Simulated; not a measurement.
# NaVS3 (model cell, started as cubic perovskite with V in the octahedra), mode at q = (0, 0.25, 0.25) of 149.2i cm⁻¹, pattern of space group no. 51: energy from the parent against largest atomic shift, fitted and tested on a withheld row

System: NaVS3 (model cell, started as cubic perovskite with V in the octahedra), mode at q = (0, 0.25, 0.25) of 149.2i cm⁻¹, pattern of space group no. 51, 4 Na, 4 V and 12 S in the cell. Cell as run: a = 4.568, b = 6.461, c = 12.921 Å, angles 90.0, 90.0, 90.0°, 20 atoms. From the study “What NaVS3 (model cell, started as cubic perovskite with V in the octahedra) distorts into”.

Method: DFT PBEsol, scalar-relativistic, plane waves, PAW; PAW set soft_1. Settings shared by all rows: cutoff 420 eV, Methfessel-Paxton occupations, smearing width 0.2 eV. Each path keeps the symmetry of its pattern, so a lower phase may lie along a pattern not tried. The phonon runs are without spin polarisation, although V often carries a moment. The starting cell was built on a prototype and not taken from a measurement, so the phase need not exist.

Computed values, one withheld:

```csv
largest atomic shift (Å),energy from the parent (meV/atom)
0,0.00
0.04,-0.62
0.08,-2.16
0.14,?
0.22,-4.56
0.32,6.06
```

Q: Fit the rows given and predict the energy from the parent at largest atomic shift = 0.14 Å.

**Law.** Measured from the parent, where it is zero, the energy is expanded in even powers of the amplitude, as for a mode whose two signs are alike. In symbols, E = c2 u² + c4 u⁴ + c6 u⁶, with energy from the parent in meV/atom.

**Fit.** Least squares on 4 rows gives c2 = -385.364, c4 = 7516.2 and c6 = -31005.5.

```csv
largest atomic shift (Å),computed,fit,computed − fit
0.04,-0.62,-0.597,-0.023
0.08,-2.16,-2.167,0.007
0.22,-4.56,-4.560,0.000
0.32,6.06,6.060,0.000
```

The quadratic term is negative, so the parent is unstable along this mode; the fit's minimum lies at u = 0.179 Å, 5.65 meV/atom down.

**Prediction.** At largest atomic shift = 0.14 Å the law predicts -4.899 meV/atom. The computed value is -4.56 meV/atom, 0.339 above the prediction (6.9 % of it). The row lies between fitted rows, so this is an interpolation.

So the prediction fails: the law follows the fitted rows but not this one.

Wall times in the study that this comes from, which may hold more runs than are used here (PBEsol, NaVS3, cutoff 420 eV), all on 8 threads of Arm Neoverse V2, shared host:

| run | atoms | k-mesh | q-mesh | runs | wall time |
| --- | --- | --- | --- | --- | --- |
| SCF | 5 | 4×4×4 | – | 1 | 0.5 s |
| cell relaxation | 5 | 8×8×8 | – | 2 | 1.8 to 4.3 s each |
| DFPT phonons | 5 | 8×8×8 | – | 1 | 17 s |
| DFPT phonons | 5 | 8×8×8 | 4×4×4 | 1 | 6.3 min |
| SCF | 10 | 8×8×8 | – | 13 | 1.9 to 7 s each |
| cell relaxation | 10 | 8×8×8 | – | 6 | 8.7 to 50 s each |
| DFPT phonons | 10 | 8×8×8 | – | 3 | 5.2 to 6.5 min each |
| SCF | 20 | 8×6×4 | – | 6 | 16 to 19 s each |

[Logs are printed without paths, hosts, clocks, repeated set-up lines and the standing remarks that a program may print on its own settings, such as how far it seeks lower states.]

[Hosts, paths, dates, database ids (printed as entryN), source tags and the programs' standing remarks are cut or masked in the printed files.]
